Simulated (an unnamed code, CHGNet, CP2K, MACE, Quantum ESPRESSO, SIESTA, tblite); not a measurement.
## Running fluorite-type CdF2, an end member of the CaF2–CdF2 series (96 atoms) with SIESTA

How do the settings of SIESTA change the result for fluorite-type CdF2, an end member of the CaF2–CdF2 series (96 atoms)? A plane-wave run serves as the yardstick.

Method: the method is named at each step, in SIESTA 5.4.2.

### Step 1. The starting structure

The cell holds 96 atoms: 32 Cd and 64 F. Its edges and angles: a = 10.780 Å, b = 10.780 Å, c = 10.780 Å, α = 90.0°, β = 90.0°, γ = 90.0°. It derives from CaF2 (fluorite-type), repeated 2×2×2. Fluorite-type CaF2, 2 x 2 x 2 conventional cells, 32 of 32 Ca sites given to Cd at random (x = 1.000), lattice by Vegard's rule (a = 5.39 Å); every coordinate displaced by a Gaussian of 0.09 Å. Then every atom was moved at random, 0.03 Å r.m.s. a Cartesian component.

The yardstick, on the same geometry:

```
method                                           : Kohn-Sham DFT, PBE, PAW, plane waves (unnamed code); cutoff 420 eV, Γ point, fermi-dirac smearing of 0.05 eV; PAW set soft_2
r.m.s. force component                           : 0.9946 eV/Å
longest force                                    : 5.518 eV/Å
pressure                                         : 9.47 GPa
gap (highest filled to lowest empty level) : 2.107 eV
SCF cycles                                       : 9
time                                             : 15 s on 8 threads of Arm Neoverse V2, shared host
CPU time                                         : 1.9 min
```

### Step 2. PBE, DZP, shift 0.01 Ry, mesh 500 Ry

Method: Kohn-Sham DFT, PBE, PseudoDojo 0.4.1 norm-conserving pseudopotentials (converted to PSML), numerical atomic orbitals (DZP), diagonalisation.

The .psml files are PseudoDojo norm-conserving potentials that we converted to this format, checked against plane waves on the same files for H, C, O, Si, Ge and Ca alone.

Input file input.fdf:

```
SystemLabel cell
NumberOfAtoms 96
NumberOfSpecies 2
%block ChemicalSpeciesLabel
  1 48 Cd
  2 9 F
%endblock ChemicalSpeciesLabel
LatticeConstant 1.0 Ang
%block LatticeVectors
  10.78000 0.00000 0.00000
  0.00000 10.78000 0.00000
  0.00000 0.00000 10.78000
%endblock LatticeVectors
PAO.BasisSize DZP
PAO.EnergyShift 0.01 Ry
XC.Functional GGA
XC.Authors PBE
MeshCutoff 500 Ry
%block kgrid_Monkhorst_Pack
  1 0 0 0.0
  0 1 0 0.0
  0 0 1 0.0
%endblock kgrid_Monkhorst_Pack
SolutionMethod diagon
OccupationFunction FD
ElectronicTemperature 580 K
SCF.Mixer.Method Pulay
SCF.Mixer.Weight 0.15
SCF.Mixer.History 8
SCF.Mix Hamiltonian
MaxSCFIterations 300
SCF.DM.Tolerance 1e-04
SCF.H.Tolerance 1.0e-3 eV
WriteForces T
Write.HirshfeldPop T
Write.VoronoiPop T
Write.DM F
Write.H F
XML.Write F
AtomicCoordinatesFormat Fractional
%block AtomicCoordinatesAndAtomicSpecies
  0.99552 0.99350 0.99781 1
  0.11785 0.12420 0.12121 2
  0.36644 0.37536 0.36953 2
  0.99392 0.23942 0.23823 1
  0.13673 0.37751 0.37470 2
  0.36508 0.12648 0.15003 2
  0.24906 0.00347 0.24471 1
  0.39144 0.13363 0.35842 2
  0.12248 0.38136 0.13143 2
  0.25305 0.24345 0.99231 1
  0.36450 0.35481 0.12520 2
  0.11283 0.11356 0.37949 2
  0.00516 0.00963 0.50046 1
  0.13101 0.12731 0.62716 2
  0.35610 0.36406 0.88371 2
  0.00416 0.24544 0.76195 1
  0.11690 0.36896 0.87559 2
  0.37223 0.11285 0.62843 2
  0.25286 0.01405 0.75092 1
  0.38240 0.12063 0.87901 2
  0.13018 0.37440 0.61942 2
  0.24581 0.25217 0.50860 1
  0.36921 0.37721 0.63019 2
  0.12014 0.10970 0.88993 2
  0.00236 0.50383 0.99888 1
  0.13411 0.63123 0.12460 2
  0.36215 0.87613 0.38141 2
  0.01130 0.74302 0.26379 1
  0.12331 0.86985 0.35744 2
  0.36689 0.60775 0.12503 2
  0.24670 0.50776 0.24255 1
  0.36643 0.63016 0.37817 2
  0.12719 0.88765 0.11215 2
  0.25799 0.75715 0.00218 1
  0.36568 0.86654 0.11349 2
  0.11416 0.64578 0.37064 2
  0.00238 0.49537 0.48955 1
  0.13867 0.62158 0.61936 2
  0.37478 0.85678 0.87868 2
  0.99850 0.74329 0.76274 1
  0.13199 0.87800 0.86104 2
  0.38606 0.63790 0.61748 2
  0.24847 0.50275 0.73825 1
  0.37224 0.63855 0.87161 2
  0.13672 0.88425 0.61837 2
  0.24738 0.75631 0.49166 1
  0.37113 0.88114 0.63890 2
  0.11127 0.60991 0.87374 2
  0.49891 0.00482 0.99462 1
  0.62507 0.12774 0.12761 2
  0.87205 0.39895 0.36724 2
  0.49424 0.24294 0.25106 1
  0.62018 0.36223 0.37655 2
  0.87547 0.12422 0.12639 2
  0.74295 0.99997 0.23785 1
  0.85897 0.12686 0.37650 2
[... 36 atom lines left out ...]
  0.62645 0.88171 0.61008 2
  0.75517 0.75063 0.48572 1
  0.86608 0.87643 0.62173 2
  0.63447 0.61990 0.87230 2
%endblock AtomicCoordinatesAndAtomicSpecies
```

On the command line:

```console
$ OMP_NUM_THREADS=1 mpirun -np 4 siesta < input.fdf > output.txt
```

What it wrote:

```text
Version         : 5.4.2
reinit: System Name:
reinit: System Label: cell
initatom: Reading input for the pseudopotentials and atomic orbitals ----------
Species number:   1 Atomic number:   48 Label: Cd
Species number:   2 Atomic number:    9 Label: F
Ground state valence configuration (from tables):   5s02  5p00  4d10  4f00
Ground state valence configuration (from tables):   2s02  2p05  3d00  4f00
---- Processing specs for species: Cd
GGA--PBE XC_GGA_X_PBE--XC_GGA_C_PBE pb
Semicore shell(s) with  8 electrons included in the valence for Cd
---- Processing specs for species: F
GGA--PBE XC_GGA_X_PBE--XC_GGA_C_PBE pb
Semicore shell(s): 4s 4p
Fallback to non-perturbative polarization scheme for Cd
Please see the manual if this is not desired in principle
Cd pseudopotential only contains V_ls up to l=2 -- lmxkb reset.
F pseudopotential only contains V_ls up to l=2 -- lmxkb reset.
Using PAO.SplitTailNorm
%block ChemicalSpeciesLabel
    1   48 Cd                      # Species index, atomic number, species label
    2    9 F                       # Species index, atomic number, species label
%endblock ChemicalSpeciesLabel
%block PAO.Basis                 # Define Basis set
Cd                    5                    # Species label, number of l-shells
 n=4   0   1                         # n, l, Nzeta
   2.393
   1.000
 n=5   0   2                         # n, l, Nzeta
   6.588      4.810
   1.000      1.000
 n=4   1   1                         # n, l, Nzeta
   2.689
   1.000
 n=5   1   1                         # n, l, Nzeta
   6.588
   1.000
 n=4   2   2                         # n, l, Nzeta
   3.960      2.575
   1.000      1.000
F                     2                    # Species label, number of l-shells
 n=2   0   2                         # n, l, Nzeta
   3.215      2.050
   1.000      1.000
 n=2   1   2 P   1                   # n, l, Nzeta, Polarization, NzetaPol
   3.929      2.489
   1.000      1.000
%endblock PAO.Basis
coor:   Atomic-coordinates input format  =     Fractional
siesta: System type = bulk
initatomlists: Number of atoms, orbitals, and projectors:     96  1440  1408
siesta: ******************** Simulation parameters ****************************
Total number of electrons:  1088.000000
Total ionic charge:  1088.000000
 Kpoints in:            1 . Kpoints trimmed:            1
siesta: k-grid: Number of k-points = 1
siesta: k-points from Monkhorst-Pack grid
siesta: k-cutoff (effective) =     5.390 Ang
siesta: k-point supercell and displacements
siesta: k-grid:     1     0     0      0.000
siesta: k-grid:     0     1     0      0.000
siesta: k-grid:     0     0     1      0.000
                     ====================================
                        Single-point calculation
                     ====================================
outcell: Unit cell vectors (Ang):
       10.780000    0.000000    0.000000
        0.000000   10.780000    0.000000
        0.000000    0.000000   10.780000
outcell: Cell vector modules (Ang)   :   10.780000   10.780000   10.780000
outcell: Cell angles (23,13,12) (deg):     90.0000     90.0000     90.0000
outcell: Cell volume (Ang**3)        :   1252.7266
Gamma-point calculation with multiply-connected orbital pairs
Gamma-point calculation with multiply-connected orbital pairs
Folding of H and S implicitly performed
Folding of H and S implicitly performed
new_DM -- step:     1
Initializing Density Matrix...
Attempting to read DM from file... Failed...
DM filled with atomic data:
InitMesh: MESH = 150 x 150 x 150 = 3375000
InitMesh: Mesh cutoff (required, used) =   500.000   535.115 Ry
stepf: Fermi-Dirac step function
        iscf     Eharris(eV)        E_KS(eV)     FreeEng(eV)     dDmax    Ef(eV) dHmax(eV)
   scf:    1  -195483.201257  -195505.875527  -195505.875527  1.630407 -4.386848 11.552959
   scf:    2  -195602.900183  -195558.000398  -195558.000398  0.173495 -4.528531  7.645396
   scf:    3  -195602.714538  -195591.262438  -195591.262438  0.288055 -4.380291  1.071415
   scf:    4  -195592.512608  -195592.015821  -195592.015821  0.037844 -4.502203  0.389282
   scf:    5  -195592.092902  -195592.089300  -195592.089300  0.024894 -4.567556  0.280643
   scf:    6  -195592.121155  -195592.110373  -195592.110373  0.005342 -4.543338  0.034452
   scf:    7  -195592.118290  -195592.114719  -195592.114719  0.005129 -4.547706  0.017506
   scf:    8  -195592.114547  -195592.114758  -195592.114758  0.001065 -4.543350  0.017579
   scf:    9  -195592.114959  -195592.114889  -195592.114889  0.000414 -4.547103  0.004262
   scf:   10  -195592.114899  -195592.114895  -195592.114895  0.000170 -4.547221  0.000658
   scf:   11  -195592.114895  -195592.114895  -195592.114895  0.000022 -4.547085  0.000273
SCF Convergence by DM+H criterion
max |DM_out - DM_in|         :     0.0000215090
max |H_out - H_in|      (eV) :     0.0002727581
SCF cycle converged after 11 iterations
Using DM_out to compute the final energy and forces
siesta: E_KS(eV) =          -195592.1149
siesta: E_KS - E_eggbox =   -195592.1149
siesta: Atomic forces (eV/Ang):
     1    0.267571    0.483566    0.017764
     2    0.440552    0.319932    0.160394
     3    0.556982    0.304358    0.783177
     4    0.521712    1.208596    0.912987
     5   -0.880728   -0.157540   -0.035167
     6    0.254485   -0.720604   -2.918439
[...]
94   -1.082988   -0.022830    2.329979
    95    0.717124    0.054077    0.803961
    96   -0.685603    0.226224   -0.119290
----------------------------------------
   Tot    0.007334    0.038494   -0.022640
----------------------------------------
   Max    4.146120
   Res    1.097286    sqrt( Sum f_i^2 / 3N )
----------------------------------------
   Max    4.146120    constrained
Stress tensor Voigt[x,y,z,yz,xz,xy] (kbar):      -39.25      -39.55      -34.78        7.99        3.86       -3.68
(Free)E + p*V (eV/cell)  -195562.5115
Target enthalpy (eV/cell)  -195592.1149
siesta: Program's energy decomposition (eV):
siesta: Ebs     =    -29465.487400
siesta: Eions   =    289351.410467
siesta: Ena     =     42211.358916
siesta: Ekin    =     82499.340631
siesta: Enl     =     -1030.799857
siesta: DEna    =       891.373918
siesta: DUscf   =        41.620269
siesta: Ex      =    -29174.564135
siesta: Ec      =     -1679.034170
siesta: Exc     =    -30853.598305
siesta: Eharris =   -195592.114895
siesta: Etot    =   -195592.114895
siesta: FreeEng =   -195592.114895
siesta: Final energy (eV):
siesta:  Band Struct. =  -29465.487400
siesta:       Kinetic =   82499.340631
siesta:       Hartree =   58508.982333
siesta:         Exch. =  -29174.564135
siesta:         Corr. =   -1679.034170
siesta:   Exch.-corr. =  -30853.598305
siesta:  Ion-electron = -199669.715273
siesta:       Ion-ion = -106077.124282
siesta:         Total = -195592.114895
siesta:         Fermi =      -4.547085
siesta: Stress tensor (static) (eV/Ang**3):
siesta:    -0.024499   -0.002295    0.002408
siesta:    -0.002295   -0.024684    0.004988
siesta:     0.002408    0.004988   -0.021711
siesta: Cell volume =       1252.726552 Ang**3
siesta: Pressure (static):
siesta:                Solid            Molecule  Units
siesta:           0.00025738          0.00001022  Ry/Bohr**3
siesta:           0.02363118          0.00093822  eV/Ang**3
siesta:          37.86132068          1.50318708  kBar
    Orbital volume contribution        =          28.580074 eV
    (Free)E + p_basis*V_orbitals       =     -195563.534821 eV
    (Free)Eharris+ p_basis*V_orbitals  =     -195563.534821 eV
Hirshfeld Atomic Populations:
Atom #   charge [q] valence [e]  Species
     1     0.502101   19.497899  Cd
     2    -0.265815    7.265815  F
     3    -0.292526    7.292526  F
     4     0.549555   19.450445  Cd
     5    -0.278314    7.278314  F
     6    -0.254936    7.254936  F
     7     0.529276   19.470724  Cd
     8    -0.274279    7.274279  F
     9    -0.281699    7.281699  F
    10     0.521646   19.478354  Cd
[...]
13     0.541125   19.458875  Cd
[...]
16     0.525633   19.474367  Cd
[...]
--------------------
 Total    -0.000059
Voronoi Atomic Populations:
Atom #   charge [q] valence [e]  Species
[...]
88     0.607487   19.392513  Cd
[...]
91     0.652230   19.347770  Cd
[...]
93    -0.313308    7.313308  F
    94     0.537059   19.462941  Cd
    95    -0.335101    7.335101  F
    96    -0.281371    7.281371  F
--------------------
 Total    -0.000058
```

Hardware: 4 MPI ranks of Arm Neoverse V2, shared host.

Banners, paths, timers and routine set-up lines are dropped from the logs unmarked, and long logs keep their key lines alone; longer cuts are marked.

Compared with the plane-wave run:

* r.m.s. force component: 1.097 eV/Å
* r.m.s. difference of force components: 110.7 meV/Å
* longest difference of force vectors: 573.9 meV/Å
* force difference over r.m.s. force: 11.13 %
* slope of forces against the reference's: 1.102
* correlation of force components: 0.9992
* gap (highest filled to lowest empty level): 2.104 eV
* gap difference: -0.003 eV
* pressure: 3.786 GPa
* pressure difference: -5.683 GPa

This run lies far from the reference in forces at the same functional.

Length of the force difference by element (eV/Å):

```
element  atoms  mean  most
     Cd     32  0.23  0.57
      F     64  0.14  0.40
```

Levels nearest the highest filled one (eV from it): -0.72, -0.69, -0.67, -0.66, -0.64, -0.60, -0.54, -0.46, -0.39, -0.36, -0.31, 0.00, 2.10, 4.01, 4.11, 4.27, 4.30, 4.43, 4.62, 5.30, 5.47, 5.57, 5.62, 5.73.

The surroundings of Cd67, which has 7 bonded neighbours where the commonest count for Cd is 8, nearest first, numbered as they follow in the input and with coordinates relative to it.

```
atom      x      y      z  distance (Å)  bonds  Hirshfeld charge (e)     Fx     Fy  Fz (eV/Å)
Cd67   0.00   0.00   0.00          0.00      7                  0.55   1.27  -0.38      -0.56
 F62  -1.39   1.16  -1.25          2.20      3                 -0.25   0.70   1.02      -0.65
 F72  -1.27   1.36   1.30          2.27      4                 -0.25  -0.14  -0.15       0.16
 F95   1.33  -1.30  -1.38          2.31      4                 -0.29   0.72   0.05       0.80
 F93  -1.25  -1.24  -1.50          2.32      4                 -0.27  -0.25  -0.80       1.47
 F89  -1.33  -1.24   1.53          2.38      4                 -0.24   0.76  -0.60      -0.79
 F68   1.37   1.46   1.30          2.39      4                 -0.25   0.10  -1.67      -0.21
 F66   1.47   1.41  -1.37          2.45      4                 -0.30  -0.37  -0.05       0.20
 F87   1.66  -1.53   1.45          2.68      3                 -0.25  -1.59   1.10      -0.49
```

Forces lie 11 % from the reference's.

### Step 3. PBE, SZP, shift 0.01 Ry, mesh 500 Ry

Method: Kohn-Sham DFT, PBE, PseudoDojo 0.4.1 norm-conserving pseudopotentials (converted to PSML), numerical atomic orbitals (SZP), diagonalisation.

input.fdf: that of step 2 with these lines changed.

```diff
@@ -13,3 +13,3 @@
 %endblock LatticeVectors
-PAO.BasisSize DZP
+PAO.BasisSize SZP
 PAO.EnergyShift 0.01 Ry
```

On the command line:

```console
$ OMP_NUM_THREADS=1 mpirun -np 2 siesta < input.fdf > output.txt
```

What it wrote:

```text
Version         : 5.4.2
reinit: System Name:
reinit: System Label: cell
initatom: Reading input for the pseudopotentials and atomic orbitals ----------
Species number:   1 Atomic number:   48 Label: Cd
Species number:   2 Atomic number:    9 Label: F
Ground state valence configuration (from tables):   5s02  5p00  4d10  4f00
Ground state valence configuration (from tables):   2s02  2p05  3d00  4f00
---- Processing specs for species: Cd
GGA--PBE XC_GGA_X_PBE--XC_GGA_C_PBE pb
Semicore shell(s) with  8 electrons included in the valence for Cd
[... lines left out ...]
stepf: Fermi-Dirac step function
        iscf     Eharris(eV)        E_KS(eV)     FreeEng(eV)     dDmax    Ef(eV) dHmax(eV)
[... lines left out ...]
SCF Convergence by DM+H criterion
[... lines left out ...]
SCF cycle converged after 13 iterations
[... lines left out ...]
   Max    4.262729
[... lines left out ...]
   Max    4.262729    constrained
Stress tensor Voigt[x,y,z,yz,xz,xy] (kbar):      -14.31      -14.64       -9.49        7.96        4.05       -3.79
[... lines left out ...]
siesta: FreeEng =   -195563.860599
[... lines left out ...]
siesta:       Ion-ion = -106077.124282
siesta:         Total = -195563.860599
siesta:         Fermi =      -4.116360
siesta: Stress tensor (static) (eV/Ang**3):
siesta:    -0.008929   -0.002366    0.002528
siesta:    -0.002366   -0.009137    0.004968
siesta:     0.002528    0.004968   -0.005924
siesta: Cell volume =       1252.726552 Ang**3
siesta: Pressure (static):
siesta:                Solid            Molecule  Units
siesta:           0.00008710         -0.00017225  Ry/Bohr**3
siesta:           0.00799682         -0.01581524  eV/Ang**3
siesta:          12.81231205        -25.33880321  kBar
    Orbital volume contribution        =          24.204949 eV
    (Free)E + p_basis*V_orbitals       =     -195539.655650 eV
    (Free)Eharris+ p_basis*V_orbitals  =     -195539.655650 eV
Hirshfeld Atomic Populations:
Atom #   charge [q] valence [e]  Species
     1     0.512103   19.487897  Cd
     2    -0.267236    7.267236  F
     3    -0.290253    7.290253  F
     4     0.545810   19.454190  Cd
     5    -0.277184    7.277184  F
[...]
7     0.532201   19.467799  Cd
[...]
--------------------
 Total    -0.000065
Voronoi Atomic Populations:
Atom #   charge [q] valence [e]  Species
[...]
91     0.600137   19.399863  Cd
[...]
94     0.510595   19.489405  Cd
    95    -0.312682    7.312682  F
    96    -0.262350    7.262350  F
--------------------
 Total    -0.000064
```

Against the reference:

| Property | Result |
| --- | --- |
| r.m.s. force component | 1.164 eV/Å |
| r.m.s. difference of force components | 183.2 meV/Å |
| longest difference of force vectors | 817 meV/Å |
| force difference over r.m.s. force | 18.42 % |
| slope of forces against the reference's | 1.169 |
| correlation of force components | 0.998 |
| gap (highest filled to lowest empty level) | 1.883 eV |
| gap difference | -0.2242 eV |
| pressure | 1.281 GPa |
| pressure difference | -8.188 GPa |

This is a coarse setting, run to see what it loses.

Against the first run (11 %), the force difference from the reference is 18 %, with 992 basis functions against 1440: the smaller basis costs accuracy.

(Part 1 of 2 ends here.)

[Also dropped from logs without a mark: logging warnings of Python, and SIESTA's first energy breakdown and zero terms.]

[Logs are printed without paths, hosts, clocks, repeated set-up lines and the standing remarks that a program may print on its own settings, such as how far it seeks lower states.]

[Hosts, paths, dates, database ids (printed as entryN), source tags and the programs' standing remarks are cut or masked in the printed files.]

[This study's Quantum ESPRESSO runs used version 7.5.]
